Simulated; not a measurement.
# Dielectric response of Li2O (111) films, part 4 of 4

Wanted: ε of antifluorite Li2O (111) by finite fields on slabs, and the band edges against the vacuum where run.

Plane-wave DFT, PBE, built-in PAW (set soft_1); PAW set soft_1 (the session's first sound run).

So far, gap on the k-mesh (eV): step 2 (relaxing the slab, 6 atoms, units 2) 2.88; step 17 (single point, 15 atoms, units 5, field 0.1 V/Å) 2.53; step 18 (single point, 15 atoms, units 5, field -0.1 V/Å) 2.53; step 20 (field on, atoms free, 15 atoms, units 5, field 0.05 V/Å) 2.90; step 21 (relaxing in the field, 15 atoms, units 5, field -0.05 V/Å) 2.90.

## 22. Response with the atoms relaxed, 15 atoms, units 5

This step: plane-wave DFT, PBE, built-in PAW (set soft_1); response to a field along the normal, atoms relaxed; PAW set soft_1.

Local field over the applied field, running mean. From the potentials at -0.05 and 0.05 V/Å; running mean over 2.667 Å, taken twice. Local field over applied field against z:

z (Å), local field over applied field and a bar:
```
      4.5      0.996 ##############################
      5.0      0.991 ##############################
      5.5      0.979 #############################
      6.0      0.958 #############################
      6.5      0.885 ##########################
      7.0      0.753 ######################
      7.5      0.632 ##################
      8.0      0.481 #############
      8.5      0.312 #######
      9.0      0.176 ###
      9.5      0.137 ##
     10.0      0.107 #
     10.5      0.089 
     11.0      0.108 #
     11.5      0.130 #
     12.0      0.136 ##
     12.5      0.129 #
     13.0      0.125 #
     13.5      0.125 #
     14.0      0.127 #
     14.5      0.127 #
     15.0      0.127 #
     15.5      0.127 #
     16.0      0.127 #
     16.5      0.125 #
     17.0      0.125 #
     17.5      0.129 #
     18.0      0.136 ##
     18.5      0.130 #
     19.0      0.108 #
     19.5      0.089 
     20.0      0.107 #
     20.5      0.137 ##
     21.0      0.175 ###
     21.5      0.311 #######
     22.0      0.480 #############
     22.5      0.632 ##################
     23.0      0.752 ######################
     23.5      0.884 ##########################
     24.0      0.957 #############################
     24.5      0.979 #############################
     25.0      0.990 ##############################
     25.5      0.996 ##############################
```

The induced dipole is that of a conductor 12.94 Å thick.

## 23. Electronic ε from the series

This step: plane-wave DFT, PBE, built-in PAW (set soft_1); permittivity from the thickness series, atoms held; PAW set soft_1.

Each added layer adds t(1 − 1/ε) to the dipole term, so the slope against thickness gives ε without a choice of where the film ends.

This step gave:

```
slope                : 0.6577
intercept of the fit : 2.180 Å
ε of the interior    : 2.921
```

Equivalent conductor thickness against distance between the outer atoms:

| distance between the outer atoms (Å) | equivalent conductor thickness (Å) |
| --- | --- |
| 3.93 | 4.76 |
| 6.60 | 6.52 |
| 11.94 | 10.0 |

By hand, from the thinnest and the thickest film: slope = (10.034 − 4.762) / (11.942 − 3.928) = 0.658, so ε = 1/(1 − 0.658) = 2.92.

## 24. Static ε from the series

This step: plane-wave DFT, PBE, built-in PAW (set soft_1); permittivity from the thickness series, atoms relaxed; PAW set soft_1.

The same fit for the relaxed films. The nearer its slope lies to 1, the more ε hangs on small errors.

Numbers from this step:

```yaml
slope: 0.8733
intercept_of_the_fit: 2.507 Å
eps_of_the_interior: 7.896
```

Equivalent conductor thickness against distance between the outer atoms:

| distance between the outer atoms (Å) | equivalent conductor thickness (Å) |
| --- | --- |
| 3.93 | 5.94 |
| 6.60 | 8.27 |
| 11.94 | 12.9 |

By hand, from the thinnest and the thickest film: slope = (12.939 − 5.938) / (11.944 − 3.928) = 0.873, so ε = 1/(1 − 0.873) = 7.90. One nm of such a film has the capacitance of 3.9/7.90 = 0.49 nm of SiO₂ (its equivalent oxide thickness).

## 25. The bulk crystal

This step: plane-wave DFT, PBE, built-in PAW (set soft_1); PAW set soft_1.

System of this step: antifluorite Li2O. The structure is cubic, space group Fm-3m (No. 225). The conventional cell has a = 4.620 Å, b = 4.620 Å, c = 4.620 Å, α = 90.00°, β = 90.00°, γ = 90.00°. Nearest to O lie 8 Li at 2.00 Å. Nearest to Li lie 4 O at 2.00 Å. Farther neighbours and most contacts between anions are not listed.

Band edges are better read in the bulk than in a thin slab, where confinement and surface states shift them. The bulk run gives them against its mean potential.

Contents of input.yaml:

```yaml
crystal:
  lattice:
    - [0.0, 2.31, 2.31]
    - [2.31, 0.0, 2.31]
    - [2.31, 2.31, 0.0]
  atoms:
    - { symbol: O, position: [0.0, 0.0, 0.0] }
    - { symbol: Li, position: [0.25, 0.25, 0.25] }
    - { symbol: Li, position: [0.75, 0.75, 0.75] }
kpoints:
  mp_grid: { grid: [10, 10, 10] }
  band_path: { path: [VBM, CBM], npoints: 1 }
hamiltonian:
  xc: pbe
  pseudopotentials: { kind: paw, paw: { folder: soft_1 } }
scf:
  occupations: { method: fixed }
  convergence: { dr2_threshold: 1.0e-09 }
output:
  eigenvalues: true
checkpoint:
  write: bulk.run
  compress: false
  write_wavefunctions: false
```

Started as:

```bash
$ dft run input.yaml --threads 4 --pin off --max-ram 8192MiB --backend cpu --events-out ev --progress --plain --runs-dir out
```

Numbers of over 12 decimals in the logs are rounded to 6 here.

The program printed:

```text
[...]
Crystal: 3 atoms, lattice volume = 24.653 Å³
Basis set: ecut = 420 eV, 531 PW (Γ)
Bands: 10, of which v1, the nominal top of the filled ones, is band 6 counted from 1 (5 counted from 0)
Symmetry: 48 space group operations
[...]
k-points: 47 of 1000
[...]
SCF iter   1: F=—  HF=-979.872326 eV  |F-HF|=—  |Δ(HF+E_count)|=         —  Δρ=4.87e-2  dr2=4.01e-1  ethr=3.10e-3  ⟨swp⟩=4.2  Hψ=2436  notcnv=0  defer=67
[...]
SCF iter   8: F=-979.868223 eV  HF=-979.868223 eV  |F-HF|=1.97e-11  |Δ(HF+E_count)|=   1.37e-9  Δρ=2.96e-7  dr2=2.01e-11  ethr=8.33e-12  ⟨swp⟩=3.0  Hψ=1566  notcnv=0
SCF 1 converged in 8 iterations: F = -979.868223 eV  dr2 = 2.01e-11
[...]
SCF converged after 8 iterations
Free energy (F): -979.868223 eV
[...]
Internal energy: -979.868223 eV  (E = F + TS)
E sigma→0 (E₀):  -979.868223 eV
Fermi energy:    2.880633 eV
[...]
--- Band table (eV; the first three rows and the last of 47) ---
[...]
```

It took 0.83 s on 4 threads of Arm Neoverse V1, shared host; peak memory 0.25 GiB; 2.2 s of CPU time.

This step gave:

| Quantity | Value |
| --- | --- |
| gap on the k-mesh | 4.992 eV |
| gap along the path | 4.992 eV |
| smallest direct gap along the path | 5.265 eV |
| gap, the smaller of path and mesh | 4.992 eV |

The gap is 4.99 eV.

## 26. Band edges against the vacuum, levels PBE

This step: plane-wave DFT, PBE, built-in PAW (set soft_1); band edges against the vacuum, bulk levels by PBE; PAW set soft_1.

System of this step: Li2O (111), 5 units. The cell holds 15 atoms: 10 Li and 5 O. Its edges and angles: a = 3.267 Å, b = 3.267 Å, c = 30.003 Å, α = 90.0°, β = 90.0°, γ = 120.0°. It derives from Li2O (antifluorite Li2O). Vacuum lies along c.

The averaged potential in the middle of the thickest slab ties the bulk's levels to the vacuum level.

Contents of align.yaml:

```yaml
surface:
  bulk: { run: bulk.run }
  slab: { run: rel5.run, axis: 3 }
  face: plus
  period: 2.66736
```

Started as:

```bash
$ dft align-bands align.yaml -- --threads 4 --pin off
```

The program printed:

```text
plus face
ionisation energy 3.942 eV
electron affinity -1.050 eV
  bulk: levels by pbe on the potential of pbe; from 13.67 to 16.34 Å its average varies by 0.0080 eV and climbs by -0.0000; the bulk's density to 0.16 %; the bulk's run parts from the cell's at basis.xc_grid, basis.xc_grid of the levels' run
  vacuum: slopes by 0.0000 eV/Å; line-up 5.7104 eV
  the slab's own level stands -0.003 eV from the bulk's
  of the slab's run: its band edges are its mesh's, and a band can turn off it. A run with kpoints.band_path: { path: [VBM, CBM], npoints: 1 } finds the zone's
```

It took 2 s on 4 threads.

Numbers from this step:

```yaml
ionisation_energy: 3.942 eV
electron_affinity: -1.050 eV
slab_level_shift: -0.003397 eV
```

Check by hand: ionisation energy less affinity, 3.94 − (-1.05) = 4.99 eV, is the bulk gap at this level.

The program warns that the averaged potential varies by 0.01 eV in the slab's middle, which these edges carry as an error.

## 27. The bulk with HSE06

This step: plane-wave DFT, HSE06, built-in PAW (set soft_1); PAW set soft_1.

System of this step: antifluorite Li2O. The structure is cubic, space group Fm-3m (No. 225). The conventional cell has a = 4.620 Å, b = 4.620 Å, c = 4.620 Å, α = 90.00°, β = 90.00°, γ = 90.00°. Nearest to O lie 8 Li at 2.00 Å. Li has 4 O at 2.00 Å nearest. Farther neighbours and most contacts between anions are not listed.

A hybrid functional removes part of the gap error, and is affordable in the small bulk cell.

input.yaml, the sections that differ from step 25:

```yaml
kpoints:
  mp_grid: { grid: [8, 8, 8] }
hamiltonian:
  xc: hse06
  pseudopotentials: { kind: paw, paw: { folder: soft_1 } }
scf:
  occupations: { method: fixed }
  convergence: { dr2_threshold: 1.0e-08 }
checkpoint:
  write: bulk-hse.run
  compress: false
  write_wavefunctions: false
# crystal, output: as in step 25
```

Started as:

```bash
$ dft run input.yaml --threads 4 --pin off --max-ram 8192MiB --backend cpu --events-out ev --progress --plain --runs-dir out
```

The program printed:

```text
[...]
davidson cushion auto → on  (no smearing: the cushion is to keep the highest requested band from converging to the state above it; pin scf.eigensolver.cushion to override)
Crystal: 3 atoms, lattice volume = 24.653 Å³
Basis set: ecut = 420 eV, 531 PW (Γ)
Bands: 10, of which v1, the nominal top of the filled ones, is band 6 counted from 1 (5 counted from 0)
Symmetry: 48 space group operations
[...]
k-points: 29 of 512
[...]
SCF iter   1: F=—  HF=-979.866647 eV  |F-HF|=—  |Δ(HF+E_count)|=         —  Δρ=4.85e-2  dr2=3.93e-1  ethr=1.00e-1  ⟨swp⟩=5.2  Hψ=1098  notcnv=0
[...]
SCF iter   4: F=-979.868923 eV  HF=-979.868872 eV  |F-HF|=5.11e-5  |Δ(HF+E_count)|=   1.17e-3  Δρ=1.15e-3  dr2=1.62e-4  ethr=4.45e-5  ⟨swp⟩=2.6  Hψ=732  notcnv=0
SCF 1 stopped early in 4 iterations: F = -979.868923 eV  dr2 = 1.62e-4
[...]
Exchange kernel: α = 0.2500, screened, ω = 0.2079 Å⁻¹, Wigner–Seitz truncation, v(0) = 1046.8546 eV·Å³, q-mesh 8×8×8, nearest image of the exchange supercell L = 26.13 Å, pair-density grid 15×15×15, without the augmentation charges, whose exchange is taken in its separable form by FFT convolution over the k-point mesh (sized by the pseudopotential files, 18×18×18 at the most), smooth part of the exact exchange by density-matrix convolution
Frozen-core exchange: fock
SCF iter   1: F=—  HF=-979.822608 eV  |F-HF|=—  |Δ(HF+E_count)|=         —  Δρ=6.38e-3  dr2=9.97e-3  ethr=1.35e-5  ⟨swp⟩=5.0  Hψ=1295  notcnv=0
[...]
SCF iter   6: F=-979.823033 eV  HF=-979.823033 eV  |F-HF|=1.05e-8  |Δ(HF+E_count)|=   1.52e-6  Δρ=1.11e-5  dr2=4.83e-7  ethr=2.01e-8  ⟨swp⟩=3.0  Hψ=776  notcnv=0
SCF 2 stopped early in 6 iterations: F = -979.823033 eV  dr2 = 4.83e-7
hybrid outer 1: dexx = +3.571e-3 eV, tail = 5.17e-6 eV
[...]
Frozen-core exchange: fock
SCF iter   1: F=—  HF=-979.823087 eV  |F-HF|=—  |Δ(HF+E_count)|=         —  Δρ=2.39e-5  dr2=5.29e-8  ethr=2.16e-7  ⟨swp⟩=2.3  Hψ=706  notcnv=0
[...]
SCF iter   3: F=-979.823088 eV  HF=-979.823088 eV  |F-HF|=2.63e-9  |Δ(HF+E_count)|=   3.27e-9  Δρ=3.90e-6  dr2=1.37e-9  ethr=9.53e-12  ⟨swp⟩=2.6  Hψ=1454  notcnv=0
SCF 3 converged in 3 iterations: F = -979.823088 eV  dr2 = 1.37e-9
hybrid outer 2: dexx = +3.975e-8 eV, tail = 4.60e-9 eV, Δε = 1.54e-3 eV (about 5.49e-5 eV left of the loop's levels)
hybrid SCF converged: 2 outer / 9 inner (+4 warm-up), last move |dexx| = 3.97e-8 eV, tail = 4.60e-9 eV
[...]
Free energy (F): -979.823088 eV
Frozen-core exchange: fock
[...]
Internal energy: -979.823088 eV  (E = F + TS)
E sigma→0 (E₀):  -979.823088 eV
Fermi energy:    1.667800 eV
[...]
--- Band table (eV; the first three rows and the last of 29) ---
[...]
```

It took 4.7 s on 4 threads; peak memory 1.2 GiB; 16 s of CPU time.

This step gave:

```yaml
gap_on_the_k_mesh: 6.581 eV
```

The gap is 6.58 eV.

## 28. Band edges against the vacuum, levels HSE06

This step: plane-wave DFT, PBE, built-in PAW (set soft_1); band edges against the vacuum, bulk levels by HSE06; PAW set soft_1.

System of this step: Li2O (111), 5 units. The cell holds 15 atoms: 10 Li and 5 O. Cell: a = 3.267 Å, b = 3.267 Å, c = 30.003 Å, α = 90.0°, β = 90.0°, γ = 120.0°. It derives from Li2O (antifluorite Li2O). Vacuum lies along c.

The same line-up with the hybrid's levels.

Contents of align.yaml:

```yaml
surface:
  bulk: { run: bulk.run, levels_from: { run: bulk-hse.run } }
  slab: { run: rel5.run, axis: 3 }
  face: plus
  period: 2.66736
```

Started as:

```bash
$ dft align-bands align.yaml -- --threads 4 --pin off
```

The program printed:

```text
plus face
ionisation energy 5.155 eV
electron affinity -1.426 eV
  bulk: levels by hse06 on the potential of pbe; from 13.67 to 16.34 Å its average varies by 0.0080 eV and climbs by -0.0000; the bulk's density to 0.16 %; the bulk's run parts from the cell's at basis.xc_grid, basis.xc_grid of the levels' run
  vacuum: slopes by 0.0000 eV/Å; line-up 5.7104 eV
  of the bulk's run: of the levels' run: its band edges are its mesh's, and a band can turn off it. A run with kpoints.band_path: { path: [VBM, CBM], npoints: 1 } finds the zone's; its band edges are of a coarser mesh than the slab's or the interface's, whose density can shift them: a run under levels_from is taken as it is
[...]
```

Elapsed: 0.08 s, on 4 threads.

This step gave:

```
ionisation energy : 5.155 eV
electron affinity : -1.426 eV
```

Check by hand: ionisation energy less affinity, 5.16 − (-1.43) = 6.58 eV, is the bulk gap at this level.

The program warns that the averaged potential varies by 0.01 eV in the slab's middle, which these edges carry as an error.

## 29. A changed input: hamiltonian.dispersion = "d4"

This step: plane-wave DFT, PBE, built-in PAW (set soft_1), but for the change named below.

System of this step: Li2O (111), 2 units. The cell holds 6 atoms: 4 Li and 2 O. Its edges and angles: a = 3.267 Å, b = 3.267 Å, c = 22.001 Å, α = 90.0°, β = 90.0°, γ = 120.0°. It derives from Li2O (antifluorite Li2O). Vacuum lies along c.

A run with a changed input: it repeats the earlier run at 0.1 V/Å, 2 units with hamiltonian.dispersion to d4.

Contents of input.yaml:

```yaml
crystal:
  lattice:
    - [3.2668333279, -2.9e-09, 0.0]
    - [-1.6334166614, 2.8291606533, 0.0]
    - [0.0, 0.0, 22.0010373655]
  atoms:
    - { symbol: Li, position: [0.6666666667, 0.3333333333, 0.4107321357] }
    - { symbol: O, position: [0.3333333333, 0.6666666667, 0.4388475461] }
    - { symbol: Li, position: [0.0, 0.0, 0.4695128156] }
    - { symbol: Li, position: [0.3333333333, 0.6666666667, 0.5304871785] }
    - { symbol: O, position: [0.0, 0.0, 0.5611524558] }
    - { symbol: Li, position: [0.6666666667, 0.3333333333, 0.5892678684] }
kpoints:
  mp_grid: { grid: [12, 12, 1] }
hamiltonian:
  xc: pbe
  dispersion: d4
  pseudopotentials: { kind: paw, paw: { folder: soft_1 } }
scf:
  occupations: { method: fixed }
  convergence: { dr2_threshold: 1.0e-10 }
efield:
  axis: 3
  dipole_correction: true
  ramp_position: 0.952
  ramp_width: 0.096
  amplitude: 0.1
output:
  write_potential: true
  write_density: true
  volumetric_format: npy
```

Started as:

```bash
$ dft run input.yaml --threads 4 --pin off --max-ram 8192MiB --backend cpu --events-out ev --progress --plain --runs-dir out
```

The program printed:

```text
[...]
Crystal: 6 atoms, lattice volume = 203.342 Å³
Basis set: ecut = 420 eV, 4069 PW (Γ)
Bands: 18, of which v1, the nominal top of the filled ones, is band 12 counted from 1 (11 counted from 0)
Symmetry: 6 space group operations
k-points: 19 of 144 (time reversal used)
[...]
SCF iter   1: F=—  HF=-1966.009379 eV  |F-HF|=—  |Δ(HF+E_count)|=         —  Δρ=7.91e-2  dr2=1.87e1  ethr=3.10e-3  p=0.036 e·Å  D=3.23e-2 V/Å  ΔV_dip=-0.71 eV  dr2_dipole=5.44e-4  V_vac-E_F(+/−)=16.49/15.29 eV  ⟨swp⟩=5.5  Hψ=1717  notcnv=0  defer=72
[...]
SCF iter  12: F=-1959.429829 eV  HF=-1959.429829 eV  |F-HF|=3.00e-11  |Δ(HF+E_count)|=  1.60e-10  Δρ=2.22e-7  dr2=8.97e-11  ethr=1.00e-12  p=0.024 e·Å  D=2.16e-2 V/Å  ΔV_dip=-0.48 eV  dr2_dipole=4.00e-12  V_vac-E_F(+/−)=4.62/3.18 eV  ⟨swp⟩=11.3  Hψ=2200  notcnv=0
SCF 1 converged in 12 iterations: F = -1959.429829 eV  dr2 = 8.97e-11
[...]
SCF converged after 12 iterations
[...]
Free energy (F): -1959.429829 eV
[...]
Internal energy: -1959.429829 eV  (E = F + TS)
E sigma→0 (E₀):  -1959.429829 eV
Fermi energy:    -2.277841 eV
Dipole field:    D = 0.021645 V/Å  (p = 0.024323 e·Å, saw-weighted, corrected)
Work function:   not extracted (applied field tilts the vacuum); planar V_es + V_field profile in the machine report
[...]
--- Band table (eV; the first three rows and the last of 19) ---
  k-point 0: bands = [... 8 lower, -2.5098, -2.5098, -2.2778, -2.2778, 0.4709, 0.9487, 1.5474, 2.5747, ... 2 higher]
  k-point 1: bands = [... 8 lower, -2.6172, -2.5772, -2.4271, -2.3168, 0.5972, 1.0624, 1.6756, 2.6960, ... 2 higher]
  k-point 2: bands = [... 8 lower, -2.8032, -2.7486, -2.7332, -2.4268, 0.9637, 1.4000, 2.0587, 3.0586, ... 2 higher]
  k-point 18: bands = [... 8 lower, -3.8858, -3.4073, -2.9938, -2.9153, 4.8172, 5.5413, 5.7480, 6.0365, ... 2 higher]
```

Wall time 2.7 s (4 threads); peak memory 0.4 GiB.

Numbers from this step:

```
gap on the k-mesh       : 2.749 eV
dipole along the normal : 0.02432 e·Å
```

| quantity | this run | earlier run | difference |
| --- | --- | --- | --- |
| dipole along the normal (e·Å) | 0.02432 | 0.02432 | 0 |
| gap on the k-mesh (eV) | 2.749 | 2.749 | 0 |

Nothing in the table moves by 0.01 in its unit (for the dipole 0.5 % and 5e-5 e·Å).

## 30. Varying the input

This step: plane-wave DFT, PBE, built-in PAW.

An input spoilt on purpose, to show how the run answers: it repeats the earlier run at 0.1 V/Å, 2 units with efield.axis from 3 to 0, and scf.max_iter set to 50.

input.yaml, as its differences from that of step 29:

```diff
@@ -16,3 +16,2 @@
   xc: pbe
-  dispersion: d4
   pseudopotentials: { kind: paw, paw: { folder: soft_1 } }
@@ -21,4 +20,5 @@
   convergence: { dr2_threshold: 1.0e-10 }
+  max_iter: 50
 efield:
-  axis: 3
+  axis: 0
   dipole_correction: true
```

The program printed:

```text
Error: invalid value for `efield.axis`: must be in [1, 3]; got 0
```

The job ended after 0.02 s (4 threads; peak memory 0.031 GiB).

The input was rejected at the start.

The program's message: “Error: invalid value for `efield.axis`: must be in [1, 3]; got 0”

The fault put into the input: an axis of 0, outside the range 1 to 3.

## 31. Summary of results

| Property | Result |
| --- | --- |
| electronic ε from the thickness series | 2.92 |
| static ε from the thickness series | 7.90 |
| local electronic ε, middle of 5 units | 2.93 |
| ionisation energy, levels by PBE | 3.94 eV |
| electron affinity, levels by PBE | -1.05 eV |
| ionisation energy, levels by HSE06 | 5.16 eV |
| electron affinity, levels by HSE06 | -1.43 eV |

In words: The films give an electronic ε of 2.92 and a static ε of 7.90. The slope of the series and the field inside the thickest film give 2.92 and 2.93, in agreement. Ions raise ε from 2.92 to 7.90. HSE06 levels deepen the valence edge by 1.21 eV on the same PBE surface dipole. The bulk conduction edge lies above the vacuum level: a negative electron affinity. The alignment warns that the averaged potential still varies by 0.01 eV in the slab's middle, which the band edges carry as an error. The in-plane lattice constants are held at typed bulk values. Semilocal functionals tend to overestimate the electronic ε a little.

[Logs are printed without paths, hosts, clocks, repeated set-up lines and the standing remarks that a program may print on its own settings, such as how far it seeks lower states.]

[Hosts, paths, dates, database ids (printed as entryN), source tags and the programs' standing remarks are cut or masked in the printed files.]

[Maps of the electrostatic potential energy from the program leave out the sawtooth potential of an applied field or a dipole correction, so their vacuum need not be flat; planar profiles and work functions include it.]
